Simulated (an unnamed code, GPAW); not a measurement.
# Sr3SiS (model structure): optical spectrum from first principles, part 2 of 3

Aim: the dielectric function of Sr3SiS (model structure), and the optical constants that follow from it. The cell was made here by substitution or stacking, whether or not such a phase is known. It was built so: All O replaced by S and Sn replaced by Si in the Pm-3m structure of Sr3SnO. The cell is first relaxed with the unnamed code.

GPAW 26.7.0; DFT, PBE, plane-wave PAW (GPAW data sets), scalar-relativistic, RPA, optical limit.

So far: Set-up; Relaxation.

## Step 3: Ground state

The self-consistent density comes first; it also tells whether there is a gap, which decides the occupations and the need for a Drude term.

This step: DFT, PBE, plane-wave PAW (GPAW data sets), scalar-relativistic, ground state (GPAW 26.7.0).

Input file gs.py:

```python
from ase import Atoms
from ase.dft.bandgap import bandgap
from gpaw import GPAW, PW, FermiDirac

atoms = Atoms(['Sr', 'Sr', 'Sr', 'S', 'Si'],
              cell=[[5.593357793300, 0.000000000000, 0.000000000000],
                    [0.000000000000, 5.593357793300, 0.000000000000],
                    [0.000000000000, 0.000000000000, 5.593357793300]],
              scaled_positions=[[0.500000000000, 0.500000000000, 0.000000000000],
                                [0.500000000000, 0.000000000000, 0.500000000000],
                                [1.000000000000, 0.500000000000, 0.500000000000],
                                [0.500000000000, 0.500000000000, 0.500000000000],
                                [1.000000000000, 1.000000000000, 1.000000000000]],
              pbc=[True, True, True])
atoms.calc = GPAW(mode=PW(500), xc='PBE', kpts={'size': (4, 4, 4), 'gamma': True},
                  occupations=FermiDirac(0.05), maxiter=150, txt='gs.txt')
print('energy (eV)', atoms.get_potential_energy())
print('Fermi level (eV)', atoms.calc.get_fermi_level())
print('valence electrons', atoms.calc.get_number_of_electrons())
print('gap (eV)', bandgap(atoms.calc, output=None)[0])
print('direct gap (eV)', bandgap(atoms.calc, direct=True, output=None)[0])
atoms.calc.write('gs.gpw')
```

On the command line:

```sh
$ OMP_NUM_THREADS=1 python gs.py
```

Numbers of over 12 decimals in the logs are rounded to 6 here.

The program printed:

```text
__  _  _
 | _ |_)|_||  |
 |__||  | ||/\| - 26.7.0

Versions:
  Python: 3.12.14
  ASE:    3.29.0
  Numpy:  2.5.5
  Scipy:  1.18.1
  Libxc:  7.0.0

Input parameters:
  mode=PW(ecut=500.0),
  kpts=MonkhorstPack(size=(4, 4, 4), gamma=True),
  maxiter=150,
  occupations=Occupations(name='fermi-dirac', width=0.05, fixmagmom=False),
  xc=XC(name='PBE')

Diagonalizing LCAO Hamiltonian
Converting LCAO to pw mode
    .-------------.
   /|             |
  / |             |
 *  |             |
 |  |             |
 | Sr     S       |
 |  |   Sr        |
 |  .-------------.
 | /      Sr     /
 |/             /
 Si------------*

Atoms  # Å, Bohr magnetons
|   | symbol |        x |        y |        z |    initial magnetic moments |
| 0 |     Sr | 2.796679 | 2.796679 | 0.000000 | ( 0.0000,  0.0000,  0.0000) |
| 1 |     Sr | 2.796679 | 0.000000 | 2.796679 | ( 0.0000,  0.0000,  0.0000) |
| 2 |     Sr | 5.593358 | 2.796679 | 2.796679 | ( 0.0000,  0.0000,  0.0000) |
| 3 |      S | 2.796679 | 2.796679 | 2.796679 | ( 0.0000,  0.0000,  0.0000) |
| 4 |     Si | 5.593358 | 5.593358 | 5.593358 | ( 0.0000,  0.0000,  0.0000) |

Unit cell  # Å
| periodic |        x |        y |        z |  lengths |    angles |
|      yes | 5.593358 | 0.000000 | 0.000000 | 5.593358 | 90.000000 |
|      yes | 0.000000 | 5.593358 | 0.000000 | 5.593358 | 90.000000 |
|      yes | 0.000000 | 0.000000 | 5.593358 | 5.593358 | 90.000000 |

Number of symmetries: 48
Symmetry operations  # r_c * U_cc + t_c -> r_c
|    | kind |            matrix            |
|  0 |  E   |  1, 0, 0,  0, 1, 0,  0, 0, 1 |
|  1 |  σ   |  1, 0, 0,  0, 1, 0,  0, 0,-1 |
|  2 |  σ   |  1, 0, 0,  0, 0, 1,  0, 1, 0 |
|  3 |  C4  |  1, 0, 0,  0, 0, 1,  0,-1, 0 |
|  4 |  C4  |  1, 0, 0,  0, 0,-1,  0, 1, 0 |
|  5 |  σ   |  1, 0, 0,  0, 0,-1,  0,-1, 0 |
|  6 |  σ   |  1, 0, 0,  0,-1, 0,  0, 0, 1 |
|  7 |  C2  |  1, 0, 0,  0,-1, 0,  0, 0,-1 |
|  8 |  σ   |  0, 1, 0,  1, 0, 0,  0, 0, 1 |
|  9 |  C2  |  0, 1, 0,  1, 0, 0,  0, 0,-1 |
| 10 |  C3  |  0, 1, 0,  0, 0, 1,  1, 0, 0 |
| 11 |  S6  |  0, 1, 0,  0, 0, 1, -1, 0, 0 |
| 12 |  S6  |  0, 1, 0,  0, 0,-1,  1, 0, 0 |
| 13 |  C3  |  0, 1, 0,  0, 0,-1, -1, 0, 0 |
| 14 |  C4  |  0, 1, 0, -1, 0, 0,  0, 0, 1 |
| 15 |  S4  |  0, 1, 0, -1, 0, 0,  0, 0,-1 |
| 16 |  C3  |  0, 0, 1,  1, 0, 0,  0, 1, 0 |
| 17 |  S6  |  0, 0, 1,  1, 0, 0,  0,-1, 0 |
| 18 |  σ   |  0, 0, 1,  0, 1, 0,  1, 0, 0 |
| 19 |  C4  |  0, 0, 1,  0, 1, 0, -1, 0, 0 |
| 20 |  C2  |  0, 0, 1,  0,-1, 0,  1, 0, 0 |
| 21 |  S4  |  0, 0, 1,  0,-1, 0, -1, 0, 0 |
| 22 |  S6  |  0, 0, 1, -1, 0, 0,  0, 1, 0 |
| 23 |  C3  |  0, 0, 1, -1, 0, 0,  0,-1, 0 |
| 24 |  S6  |  0, 0,-1,  1, 0, 0,  0, 1, 0 |
| 25 |  C3  |  0, 0,-1,  1, 0, 0,  0,-1, 0 |
| 26 |  C4  |  0, 0,-1,  0, 1, 0,  1, 0, 0 |
| 27 |  σ   |  0, 0,-1,  0, 1, 0, -1, 0, 0 |
| 28 |  S4  |  0, 0,-1,  0,-1, 0,  1, 0, 0 |
| 29 |  C2  |  0, 0,-1,  0,-1, 0, -1, 0, 0 |
| 30 |  C3  |  0, 0,-1, -1, 0, 0,  0, 1, 0 |
| 31 |  S6  |  0, 0,-1, -1, 0, 0,  0,-1, 0 |
| 32 |  C4  |  0,-1, 0,  1, 0, 0,  0, 0, 1 |
| 33 |  S4  |  0,-1, 0,  1, 0, 0,  0, 0,-1 |
| 34 |  S6  |  0,-1, 0,  0, 0, 1,  1, 0, 0 |
| 35 |  C3  |  0,-1, 0,  0, 0, 1, -1, 0, 0 |
| 36 |  C3  |  0,-1, 0,  0, 0,-1,  1, 0, 0 |
| 37 |  S6  |  0,-1, 0,  0, 0,-1, -1, 0, 0 |
| 38 |  σ   |  0,-1, 0, -1, 0, 0,  0, 0, 1 |
| 39 |  C2  |  0,-1, 0, -1, 0, 0,  0, 0,-1 |
| 40 |  σ   | -1, 0, 0,  0, 1, 0,  0, 0, 1 |
| 41 |  C2  | -1, 0, 0,  0, 1, 0,  0, 0,-1 |
| 42 |  C2  | -1, 0, 0,  0, 0, 1,  0, 1, 0 |
| 43 |  S4  | -1, 0, 0,  0, 0, 1,  0,-1, 0 |
| 44 |  S4  | -1, 0, 0,  0, 0,-1,  0, 1, 0 |
| 45 |  C2  | -1, 0, 0,  0, 0,-1,  0,-1, 0 |
| 46 |  C2  | -1, 0, 0,  0,-1, 0,  0, 0, 1 |
| 47 |  i   | -1, 0, 0,  0,-1, 0,  0, 0,-1 |

BZ-sampling:
  Number of BZ points: 64
  Number of IBZ points: 10

  Monkhorst-Pack size: [4, 4, 4]
  Monkhorst-Pack shift: [0.125, 0.125, 0.125]

K-points  # in reciprocal-cell coordinates
|   |                                coordinates |     weight |
| 0 | (  0.00000000,   0.00000000,   0.00000000) | 0.01562500 |
| 1 | (  0.25000000,   0.00000000,   0.00000000) | 0.09375000 |
| 2 | (  0.25000000,   0.25000000,   0.00000000) | 0.18750000 |
| 3 | (  0.25000000,   0.25000000,   0.25000000) | 0.12500000 |
| 4 | (  0.50000000,   0.00000000,   0.00000000) | 0.04687500 |
| 5 | (  0.50000000,   0.25000000,   0.00000000) | 0.18750000 |
| 6 | (  0.50000000,   0.25000000,   0.25000000) | 0.18750000 |
| 7 | (  0.50000000,   0.50000000,   0.00000000) | 0.04687500 |
| 8 | (  0.50000000,   0.50000000,   0.25000000) | 0.09375000 |
| 9 | (  0.50000000,   0.50000000,   0.50000000) | 0.01562500 |

Plane wave coefficients: 4468
Cutoff: 500.0 eV

Spin-components: 1 (collinear spins)
Bands:           23
Projectors:      25
Spin-degeneracy: 2
Datatype:        complex128

Parallelization:
  kpt:    1
  domain: 1
  band:   1

Density:
  Valence electrons: 40.0
  Components: 1
  Grid points: [30 30 30]
  Charge: 0.0  # |e|

Potential:
  Grid points: [30 30 30]

species:
  Sr:
    name:    Strontium
    id:
    Z:       38.0
    valence: 10
    core:    28
    charge:  0.0  # [|e|]
    compensation charges:
      type: gauss
      rc: 0.40  # [Å]
      lmax: 2
    cutoffs:
      filter: 2.39  # [Å]
      core: 1.85  # [Å]
    projectors
    | kind |    occ | energy [eV] | rcut [Å] |
    |   4s |  2.000 |     -40.883 |    1.291 |
    |   5s |  2.000 |      -3.525 |    1.291 |
    |   4p |  6.000 |     -22.826 |    1.291 |
    |    p |        |       4.386 |    1.291 |
    |    d |        |       0.000 |    1.254 |

    Using partial waves for Sr as LCAO basis

  S:
    name:    Sulfur
    id:
    Z:       16.0
    valence: 6
    core:    10
    charge:  0.0  # [|e|]
    compensation charges:
      type: gauss
      rc: 0.24  # [Å]
      lmax: 2
    cutoffs:
      filter: 1.77  # [Å]
      core: 1.66  # [Å]
    projectors
    | kind |    occ | energy [eV] | rcut [Å] |
    |   3s |  2.000 |     -17.254 |    0.974 |
    |   3p |  4.000 |      -7.008 |    0.979 |
    |    s |        |       9.957 |    0.974 |
    |    p |        |      20.203 |    0.979 |
    |    d |        |       0.000 |    0.900 |

    Using partial waves for S as LCAO basis

  Si:
    name:    Silicon
    id:
    Z:       14.0
    valence: 4
    core:    10
    charge:  0.0  # [|e|]
    compensation charges:
      type: gauss
      rc: 0.33  # [Å]
      lmax: 2
    cutoffs:
      filter: 1.86  # [Å]
      core: 2.06  # [Å]
    projectors
    | kind |    occ | energy [eV] | rcut [Å] |
    |   3s |  2.000 |     -10.812 |    1.058 |
    |   3p |  2.000 |      -4.081 |    1.058 |
    |    s |        |      16.399 |    1.058 |
    |    p |        |      23.130 |    1.058 |
    |    d |        |       0.000 |    1.058 |

    Using partial waves for Si as LCAO basis

Reference energy: -278234.274171  # eV

eigensolver:
  PPCG
  Converge bands: occupied
  niter=2

density mixing:
  MSR1-Mixer
  Pratt-step length: 0.05
  Maximum mixing coefficient: 0.75
  Old densities: 10
  SVD Regularization: 0.005
  Good broyden scale: 1.0
  Trust region scale: 1.0
  Backstep threshold: 4.0
  History deletion threshold: 6.0
  Fourier metric: weight=20.0, sigma=0.015

occupation numbers:
  Fermi-Dirac:
    width: 0.0500  # eV

poisson solver:
  ecut: 4000.0  # eV

xc functional:
  name: PBE with 2 nearest neighbor stencil

convergence criteria:
- Maximum [total energy] change in last 3 cyles: 0.0005 eV / valence electron
- Maximum integral of absolute [dens]ity change: 0.0001 electrons / valence electron
- Maximum integral of absolute [eigenst]ate change: 4e-08 eV^2 / valence electron
maximum number of iterations: 150

SCF iterations
|iter     |      energy | eigst |  dens |
|iter:   1||  -19.054476 | -0.07 |       |
|iter:   2||  -18.881236 | -1.59 | -1.04 |
|iter:   3||  -18.233892 | -1.26 | -1.09 |
|iter:   4||  -18.254013 | -2.51 | -1.55 |
|iter:   5||  -18.263319 | -3.14 | -1.88 |
|iter:   6||  -18.264137c| -4.20 | -2.62 |
|iter:   7||  -18.264138c| -4.84 | -3.26 |
|iter:   8||  -18.264149c| -5.82 | -3.60 |
|iter:   9||  -18.264157c| -6.58 | -3.90 |
|iter:  10||  -18.264152c| -7.24 | -4.25c|
|iter:  11||  -18.264152c| -7.97c| -4.99c|

Converged in 11 steps
Energy contributions relative to reference atoms: (reference = -278234.274171)

Energy contributions:
  Kinetic:          15.378283
  Coulomb:          -8.735170
  Zero:             -0.609897
  External:          0.000000
  Xc:              -24.294846
  Entropy:          -0.005044
  Spinorbit:         0.000000
  ----------------------------
  Free energy:     -18.266674
  Extrapolated:    -18.264152

dipole moment: (34.187742, -9.729113, -9.729113)  # |e|*Ang

Fermi level: 4.937
Eigenvalues  # (at kpt = [0.000, 0.000, 0.000])
| band index |      eig [eV] | occ [0-2] |
|          0 |       -31.488 |     2.000 |
|        ... |               |           |
|         13 |        -1.501 |     2.000 |
|         14 |         1.032 |     2.000 |
|         15 |         1.032 |     2.000 |
|         16 |         1.032 |     2.000 |
|         17 |         4.887 |     1.459 |
|         18 |         4.900 |     1.352 |
|         19 |         4.900 |     1.352 |
|         20 |         4.900 |     1.352 |
|         21 |         5.036 |     0.242 |
|         22 |         5.036 |     0.242 |

No gap
No difference between direct/indirect transitions

--- standard output ---
energy (eV) -18.264152
Fermi level (eV) 4.936718
valence electrons 40.0
gap (eV) 0.0
direct gap (eV) 0.0
```

This step gave:

| Quantity | Value |
| --- | --- |
| energy | -18.26 eV |
| Fermi energy | 4.937 eV |
| electrons | 40 |

There are states at the Fermi level within the smearing, so the occupations stay smeared and the carriers get a Drude term.

## Step 4: Bands for the response

At the fixed density, many empty bands are solved on the mesh of the response, since the spectrum sums over them.

This step: DFT, PBE, plane-wave PAW (GPAW data sets), scalar-relativistic, bands at fixed density (GPAW 26.7.0).

Input file nscf.py:

```python
from ase.dft.bandgap import bandgap
from gpaw import GPAW, FermiDirac

calc = GPAW('gs.gpw').fixed_density(kpts={'size': (6, 6, 6), 'gamma': True}, nbands=82, convergence={'bands': 76},
                                    occupations=FermiDirac(0.05), txt='nscf.txt')
print('gap (eV)', bandgap(calc, output=None)[0])
print('direct gap (eV)', bandgap(calc, direct=True, output=None)[0])
print('top band over the Fermi level (eV)', min(calc.get_eigenvalues(kpt=k)[75] for k in range(len(calc.get_ibz_k_points()))) - calc.get_fermi_level())
calc.write('full.gpw', mode='all')
```

On the command line:

```sh
$ OMP_NUM_THREADS=1 python nscf.py
```

The program printed:

```text
Diagonalizing LCAO Hamiltonian
Converting LCAO to pw mode
convergence criteria:
- Maximum integral of absolute [eigenst]ate change: 4e-08 eV^2 / valence electron
maximum number of iterations: 150

SCF iterations
|iter     |      energy | eigst |  dens |
|iter:   1||             | +3.63 |       |
|iter:   2||             | +2.34 |       |
|iter:   3||             | +1.35 |       |
|iter:   4||             | +0.44 |       |
|iter:   5||             | -0.30 |       |
|iter:   6||             | -0.92 |       |
|iter:   7||             | -1.56 |       |
|iter:   8||             | -2.10 |       |
|iter:   9||             | -2.77 |       |
|iter:  10||             | -3.34 |       |
|iter:  11||             | -4.02 |       |
|iter:  12||             | -4.60 |       |
|iter:  13||             | -5.26 |       |
|iter:  14||             | -5.85 |       |
|iter:  15||             | -6.48 |       |
|iter:  16||             | -6.94 |       |
|iter:  17||             | -7.39 |       |
|iter:  18||             | -7.66c|       |
SCF steps: 18
  __  _  _
 | _ |_)|_||  |
 |__||  | ||/\| - 26.7.0

Versions:
  Python: 3.12.14
  ASE:    3.29.0
  Numpy:  2.5.5
  Scipy:  1.18.1
  Libxc:  7.0.0

Input parameters:
  mode=PW(ecut=500.0),
  convergence={'bands': 76},
  gpts=array([30, 30, 30]),
  kpts=MonkhorstPack(size=(6, 6, 6), gamma=True),
  maxiter=150,
  nbands=82,
  occupations=Occupations(name='fermi-dirac', width=0.05, fixmagmom=False),
  parallel={},
  xc=XC(name='PBE')

--- standard output ---
gap (eV) 0.0
direct gap (eV) 0.0
top band over the Fermi level (eV) 19.057879
```

(Continued in part 3 of 3.)

[Machine, clock and banner lines and Python warnings are left out of the logs.]

[Logs are printed without paths, hosts, clocks, repeated set-up lines and the standing remarks that a program may print on its own settings, such as how far it seeks lower states.]

[Hosts, paths, dates, database ids (printed as entryN), source tags and the programs' standing remarks are cut or masked in the printed files.]
